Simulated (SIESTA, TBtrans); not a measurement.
## Green-function transport: 7 layers of LiF(001) between Fe (100) leads (relaxed at zero bias, lead layers held)

Aim: how much does the transmission of 7 layers of LiF(001) between Fe (100) leads (relaxed at zero bias, lead layers held) hang on the level of theory, and what does each level cost? The current runs along the third cell vector; the first and last atoms are layers of the leads.

Method: PBE, numerical atomic orbitals (DZP), PseudoDojo norm-conserving files converted to PSML; other levels are named step by step, in the first sound run; inputs show where later runs differ, in SIESTA 5.4.2 and TBtrans 5.4.2.

### 1. The starting structure

The cell holds 31 atoms: 17 Fe, 7 F and 7 Li. Its edges and angles: a = 2.866 Å, b = 2.866 Å, c = 39.668 Å, α = 90.0°, β = 90.0°, γ = 90.0°. Regions: left electrode layer, 6 atoms (6 Fe); scattering region, 19 atoms (5 Fe, 7 F and 7 Li); right electrode layer, 6 atoms (6 Fe). The structure's axis is c.

### 2. Relaxation with the leads held

The cell was put together by a script, and a conductance hangs on how the channel binds, so the channel relaxes first, in a cell of fixed length. The input lists the atoms that are held; the electrode layers are among them, since they must match the electrode run.

Contents of RELAX.fdf:

```
SystemLabel RELAX
NumberOfAtoms 31
NumberOfSpecies 3
%block ChemicalSpeciesLabel
  1 26 Fe
  2 9 F
  3 3 Li
%endblock ChemicalSpeciesLabel
LatticeConstant 1.0 Ang
%block LatticeVectors
  2.866000 0.000000 0.000000
  0.000000 2.866000 0.000000
  0.000000 0.000000 39.668000
%endblock LatticeVectors
AtomicCoordinatesFormat Ang
%block AtomicCoordinatesAndAtomicSpecies
  0.000000 0.000000 0.716500 1
  1.433000 1.433000 2.149500 1
  0.000000 0.000000 3.582500 1
  1.433000 1.433000 5.015500 1
  0.000000 0.000000 6.448500 1
  1.433000 1.433000 7.881500 1
  0.000000 0.000000 9.314500 1
  1.433000 1.433000 10.747500 1
  1.433000 1.433000 12.997500 2
  0.000000 0.000000 12.997500 3
  0.000000 0.000000 15.037500 2
  1.433000 1.433000 15.037500 3
  1.433000 1.433000 17.077500 2
  0.000000 0.000000 17.077500 3
  0.000000 0.000000 19.117500 2
  1.433000 1.433000 19.117500 3
  1.433000 1.433000 21.157500 2
  0.000000 0.000000 21.157500 3
  0.000000 0.000000 23.197500 2
  1.433000 1.433000 23.197500 3
  1.433000 1.433000 25.237500 2
  0.000000 0.000000 25.237500 3
  1.433000 1.433000 27.487500 1
  0.000000 0.000000 28.920500 1
  1.433000 1.433000 30.353500 1
  0.000000 0.000000 31.786500 1
  1.433000 1.433000 33.219500 1
  0.000000 0.000000 34.652500 1
  1.433000 1.433000 36.085500 1
  0.000000 0.000000 37.518500 1
  1.433000 1.433000 38.951500 1
%endblock AtomicCoordinatesAndAtomicSpecies
%block DM.InitSpin
  1 2.60
  2 2.60
  3 2.60
  4 2.60
  5 2.60
  6 2.60
  7 2.60
  8 2.60
  23 2.60
  24 2.60
  25 2.60
  26 2.60
  27 2.60
  28 2.60
  29 2.60
  30 2.60
  31 2.60
%endblock DM.InitSpin
XC.Functional GGA
XC.Authors PBE
PAO.BasisSize DZP
PAO.EnergyShift 0.01 Ry
PAO.SplitNorm 0.15
Mesh.Cutoff 200 Ry
ElectronicTemperature 1200 K
Spin polarized
MaxSCFIterations 100
SCF.MustConverge false
SCF.DM.Tolerance 0.001
SCF.H.Tolerance 0.01 eV
SCF.Mixer.Method Pulay
SCF.Mixer.Weight 0.1
SCF.Mixer.History 8
WriteMullikenPop 1
PAO.Polarization.NonPerturbative true
%block kgrid.MonkhorstPack
  4 0 0 0.0
  0 4 0 0.0
  0 0 1 0.0
%endblock kgrid.MonkhorstPack
Diag.ParallelOverK true
MD.TypeOfRun Broyden
MD.Steps 14
MD.MaxForceTol 0.1 eV/Ang
MD.MaxDispl 0.15 Ang
Geometry.Must.Converge false
WriteForces true
WriteMDXmol true
%block Geometry.Constraints
  atom [1 -- 6]
  atom [26 -- 31]
%endblock Geometry.Constraints
```

Launch:

```console
$ OMP_NUM_THREADS=1 mpirun -n 4 siesta RELAX.fdf > relax.out
```

Output:

```text
[set-up: chosen lines alone; mixer, timer, moment and ruler lines and repeats of a warning are left out throughout]
                           *  WELCOME TO SIESTA  *
reinit: Reading from file RELAX.fdf
reinit: System Label: RELAX
Semicore shell(s) with  8 electrons included in the valence for Fe
Semicore shell(s) with  2 electrons included in the valence for Li
%block PAO.Basis                 # Define Basis set
# WARNING: This information might be incomplete!
Fe                    5                    # Species label, number of l-shells
 n=3   0   1                         # n, l, Nzeta
   2.379
   1.000
 n=4   0   2                         # n, l, Nzeta
   6.575      4.796
   1.000      1.000
 n=3   1   1                         # n, l, Nzeta
   2.635
   1.000
 n=4   1   1                         # n, l, Nzeta
   6.575
   1.000
 n=3   2   2                         # n, l, Nzeta
   4.098      2.575
   1.000      1.000
F                     3                    # Species label, number of l-shells
 n=2   0   2                         # n, l, Nzeta
   3.215      2.050
   1.000      1.000
 n=2   1   2                         # n, l, Nzeta
   3.929      2.489
   1.000      1.000
 n=3   2   1                         # n, l, Nzeta
   3.929
   1.000
Li                    3                    # Species label, number of l-shells
 n=1   0   1                         # n, l, Nzeta
   2.447
   1.000
 n=2   0   2                         # n, l, Nzeta
   8.986      6.783
   1.000      1.000
 n=2   1   1                         # n, l, Nzeta
   8.986
   1.000
%endblock PAO.Basis
siesta: System type = bulk
initatomlists: Number of atoms, orbitals, and projectors:     31   456   453
redata: Spin configuration                          = collinear
redata: Mesh Cutoff                                 =   200.0000 Ry
redata: Max. number of SCF Iter                     =      100
Total number of electrons:   342.000000
siesta: k-grid: Number of k-points = 11
  [ 1 -- 6 ]
  [ 26 -- 31 ]
                        Begin Broyden opt. move =      0
Attempting to read DM from file... Failed...
InitMesh: MESH = 30 x 30 x 360 = 324000
InitMesh: Mesh cutoff (required, used) =   200.000   227.628 Ry
[...]
iscf     Eharris(eV)        E_KS(eV)     FreeEng(eV)     dDmax    Ef(eV) dHmax(eV)
   scf:    1   -63219.714343   -63792.775620   -63793.649796  0.519914 -2.312467133.157800
   scf:    2   250763.580877    38239.108865    38238.682543  1.278025 -5.369489**********
   scf:    3    -4602.172499   -57591.729730   -57592.773891  1.394163 -3.183309857.838283
   scf:    4   -64245.081849   -63871.553151   -63872.301696  0.652704 -3.301730 90.684720
   scf:    5   -64026.915253   -64020.513243   -64021.259557  0.262783 -3.361437 18.951150
   scf:    6   -64018.220818   -64031.606833   -64032.430091  0.150157 -4.059958 31.315843
   scf:    7   -63937.204992   -64009.439103   -64010.250384  0.078693 -4.088562 61.112727
   scf:    8   -64038.427673   -64046.002234   -64046.726619  0.202750 -4.352826 10.792552
   scf:    9   -64046.694590   -64048.113816   -64048.836362  0.044055 -4.482024  8.543700
   scf:   10   -64044.794113   -64047.829069   -64048.533208  0.028268 -4.564794 12.718562
   scf:   11   -64049.222800   -64050.100780   -64050.786161  0.053304 -4.739443  5.515090
   scf:   12   -64040.889238   -64046.897811   -64047.613608  0.065739 -4.741144 14.597083
[... 240 or more further cycles, with the geometry moves between them ...]
   scf:   25   -64050.871503   -64050.871555   -64051.537854  0.000393 -5.364310  0.066838
   scf:   26   -64050.871388   -64050.871673   -64051.537671  0.000750 -5.367400  0.091841
   scf:   27   -64050.871181   -64050.871643   -64051.537850  0.000499 -5.365354  0.078339
   scf:   28   -64050.871531   -64050.871648   -64051.537883  0.000192 -5.365589  0.041964
   scf:   29   -64050.871671   -64050.871679   -64051.537919  0.000128 -5.365559  0.010560
   scf:   30   -64050.871543   -64050.871635   -64051.537891  0.000107 -5.365660  0.040600
   scf:   31   -64050.871693   -64050.871683   -64051.537922  0.000088 -5.365650  0.012434
   scf:   32   -64050.871683   -64050.871683   -64051.537923  0.000017 -5.365663  0.010588
   scf:   33   -64050.871653   -64050.871668   -64051.537925  0.000103 -5.365684  0.012168
   scf:   34   -64050.871680   -64050.871675   -64051.537924  0.000056 -5.365667  0.010132
   scf:   35   -64050.871652   -64050.871664   -64051.537927  0.000098 -5.365684  0.010008
   scf:   36   -64050.871694   -64050.871679   -64051.537923  0.000116 -5.365668  0.009147
SCF Convergence by DM+H criterion
max |DM_out - DM_in|         :     0.0001161909
max |H_out - H_in|      (eV) :     0.0091470709
SCF cycle converged after 36 iterations
[...]
siesta: E_KS(eV) =           -64050.8717
[...]
Max    0.098150    constrained
[...]
outcoor: Relaxed atomic coordinates (Ang):
[...]
siesta: Final energy (eV):
siesta:  Band Struct. =  -11758.851201
siesta:       Kinetic =   30788.883573
siesta:       Hartree =  150709.413402
siesta:         Edftu =       0.000000
siesta:       Eso     =       0.000000
siesta:    Ext. field =       0.000000
siesta:         Exch. =   -9097.748443
siesta:         Corr. =    -520.528810
siesta:     Bulk bias =       0.000000
siesta:   Exch.-corr. =   -9618.277252
siesta:  Ion-electron = -334093.476308
siesta:       Ion-ion =   98162.584906
siesta:       Ekinion =       0.000000
siesta: D3 dispersion =       0.000000
siesta:         Total =  -64050.871679
siesta:         Fermi =      -5.365668
siesta: Atomic forces (eV/Ang):
siesta:      1   -0.000000    0.000000   -0.014877
siesta:      2   -0.000000    0.000000    0.011495
siesta:      3   -0.000000   -0.000000   -0.005881
siesta:      4    0.000000    0.000000    0.042470
siesta:      5    0.000000   -0.000000   -0.171308
siesta:      6   -0.000001    0.000003   -0.313056
siesta:      7   -0.000003   -0.000010    0.098150
siesta:      8    0.000004    0.000006   -0.011630
siesta:      9    0.000001    0.000001    0.014212
siesta:     10   -0.000001   -0.000001   -0.009884
siesta:     11    0.000000   -0.000000   -0.018691
siesta:     12    0.000000   -0.000000   -0.006613
siesta:     13    0.000001   -0.000000   -0.005023
siesta:     14   -0.000000   -0.000000    0.002896
siesta:     15   -0.000000    0.000000    0.000468
siesta:     16    0.000000   -0.000000   -0.000748
siesta:     17   -0.000001    0.000001    0.004982
siesta:     18   -0.000000   -0.000001   -0.005041
siesta:     19    0.000001    0.000001    0.028778
siesta:     20   -0.000000   -0.000001    0.005293
siesta:     21   -0.000001   -0.000001    0.007693
siesta:     22   -0.000000   -0.000000    0.012211
siesta:     23   -0.000110    0.000004    0.064103
siesta:     24    0.000168   -0.000005    0.034153
siesta:     25   -0.000030    0.000000   -0.097984
siesta:     26   -0.000001    0.000000    0.373120
siesta:     27   -0.000006    0.000000   -0.010984
siesta:     28    0.000002    0.000000    0.000148
siesta:     29   -0.000000   -0.000000   -0.015000
siesta:     30   -0.000000    0.000000    0.016696
siesta:     31    0.000000   -0.000000   -0.000172
siesta: ----------------------------------------
siesta:    Tot    0.000024   -0.000001    0.029976
[...]
WARNING: BASIS_ENTHALPY and BASIS_HARRIS_ENTHALPY files are deprecated. They will be removed in future releases.
[...]
Mulliken Atomic Populations:
Atom #   charge [q] valence [e]      Sz [e]  Species
     1    -0.001399   16.001399    2.306144  Fe
     2     0.000793   15.999207    2.314461  Fe
     3    -0.001513   16.001513    2.303742  Fe
     4     0.001412   15.998588    2.307791  Fe
     5    -0.004064   16.004064    2.305319  Fe
     6     0.027013   15.972987    2.469753  Fe
     7    -0.206091   16.206091    2.356908  Fe
     8     0.339872   15.660128    3.052492  Fe
     9    -0.333534    7.333534    0.020654  F
    10     0.159421    2.840579   -0.041540  Li
    11    -0.388563    7.388563    0.000378  F
    12     0.416011    2.583989    0.005072  Li
    13    -0.392734    7.392734    0.000005  F
    14     0.382621    2.617379    0.000963  Li
    15    -0.392063    7.392063    0.000005  F
    16     0.392794    2.607206   -0.000087  Li
    17    -0.392770    7.392770    0.000005  F
    18     0.382576    2.617424    0.000966  Li
    19    -0.388565    7.388565    0.000377  F
    20     0.415957    2.584043    0.005051  Li
    21    -0.333651    7.333651    0.020479  F
    22     0.161525    2.838475   -0.039258  Li
    23     0.340221   15.659779    3.051841  Fe
    24    -0.204065   16.204065    2.362912  Fe
    25     0.025771   15.974229    2.455890  Fe
    26    -0.011758   16.011758    2.268640  Fe
    27     0.004980   15.995020    2.309333  Fe
    28    -0.001601   16.001601    2.302887  Fe
    29     0.001330   15.998670    2.317228  Fe
    30    -0.001159   16.001159    2.307575  Fe
    31     0.001232   15.998768    2.312604  Fe
-------------------------------------------
 Total     0.000000               41.078590
[...]
Job completed
Job completed
```

Wall time 32 min (4 MPI ranks of Arm Neoverse V2, shared host); peak memory 1.3 GiB.

Step by step:

| step | energy less that of the first step (eV) |
| --- | --- |
| 1 | 0.0000 |
| 2 | -0.0377 |
| 3 | -0.0894 |
| 4 | -0.0971 |
| 5 | -0.1002 |
| 6 | -0.1036 |
| 7 | -0.1026 |
| 8 | -0.1032 |
| 9 | -0.1034 |
| 10 | -0.1017 |
| 11 | -0.1008 |
| 12 | -0.1011 |
| 13 | -0.1024 |
| 14 | -0.1025 |

The atoms that moved most (Å):

| atom | dx | dy | dz | length |
| --- | --- | --- | --- | --- |
| Fe23 | 0.000 | 0.000 | 0.111 | 0.111 |
| Fe8 | 0.000 | 0.000 | -0.097 | 0.097 |
| Fe25 | 0.000 | 0.000 | 0.033 | 0.033 |
| Li10 | 0.000 | 0.000 | -0.032 | 0.032 |
| Li22 | 0.000 | 0.000 | 0.032 | 0.032 |
| Fe24 | 0.000 | 0.000 | 0.027 | 0.027 |
| Li12 | 0.000 | 0.000 | 0.015 | 0.015 |
| Li20 | 0.000 | 0.000 | -0.014 | 0.014 |

Final coordinates:

```xyz
31
Lattice="2.8660 0.0000 0.0000 0.0000 2.8660 0.0000 0.0000 0.0000 39.6680" Properties=species:S:1:pos:R:3 pbc="T T T"
Fe    0.0000    0.0000    0.7165
Fe    1.4330    1.4330    2.1495
Fe    0.0000    0.0000    3.5825
Fe    1.4330    1.4330    5.0155
Fe    0.0000    0.0000    6.4485
Fe    1.4330    1.4330    7.8815
Fe    0.0000    0.0000    9.3007
Fe    1.4330    1.4330   10.6504
F     1.4330    1.4330   13.0026
Li    0.0000    0.0000   12.9656
F     0.0000    0.0000   15.0447
Li    1.4330    1.4330   15.0526
F     1.4330    1.4330   17.0823
Li    0.0000    0.0000   17.0810
F     0.0000    0.0000   19.1173
Li    1.4330    1.4330   19.1180
F     1.4330    1.4330   21.1520
Li    0.0000    0.0000   21.1548
F     0.0000    0.0000   23.1889
Li    1.4330    1.4330   23.1834
F     1.4330    1.4330   25.2336
Li    0.0000    0.0000   25.2692
Fe    1.4330    1.4330   27.5983
Fe    0.0000    0.0000   28.9472
Fe    1.4330    1.4330   30.3862
Fe    0.0000    0.0000   31.7865
Fe    1.4330    1.4330   33.2195
Fe    0.0000    0.0000   34.6525
Fe    1.4330    1.4330   36.0855
Fe    0.0000    0.0000   37.5185
Fe    1.4330    1.4330   38.9515
```

This step gave:

- free energy: -64051.5379 eV
- Fermi energy: -5.366 eV
- orbitals: 456
- largest force component on a free atom: 0.09815 eV/Å
- geometry steps: 15

Mulliken moment by element, in μB:

| element | atoms | mean | spread (r.m.s.) | least | largest |
| --- | --- | --- | --- | --- | --- |
| Fe | 17 | 2.42 | 0.24 | 2.27 | 3.05 |
| F | 7 | 0.01 | 0.01 | 0.00 | 0.02 |
| Li | 7 | -0.01 | 0.02 | -0.04 | 0.01 |

The atoms farthest from the mean of their element:

| atom | x, y, z (Å) | Mulliken moment (μB) |
| --- | --- | --- |
| Fe8 | 1.43, 1.43, 10.65 | 3.05 |
| Fe23 | 1.43, 1.43, 27.60 | 3.05 |
| Fe26 | 0.00, 0.00, 31.79 | 2.27 |
| Fe28 | 0.00, 0.00, 34.65 | 2.30 |
| Fe3 | 0.00, 0.00, 3.58 | 2.30 |
| Fe1 | 0.00, 0.00, 0.72 | 2.31 |
| Fe5 | 0.00, 0.00, 6.45 | 2.31 |
| Fe30 | 0.00, 0.00, 37.52 | 2.31 |

The path lists 14 of the run's 15 geometries; the energy of the last one is missing from the table. From the first geometry to the last the energy changes by -0.102 eV.

(Continued in part 2 of 5.)

[Logs are printed without paths, hosts, clocks, repeated set-up lines and the standing remarks that a program may print on its own settings, such as how far it seeks lower states.]

[Hosts, paths, dates, database ids (printed as entryN), source tags and the programs' standing remarks are cut or masked in the printed files.]

[The hand estimate by Mott's formula is printed only where it lies within 25 % of the full integral.]
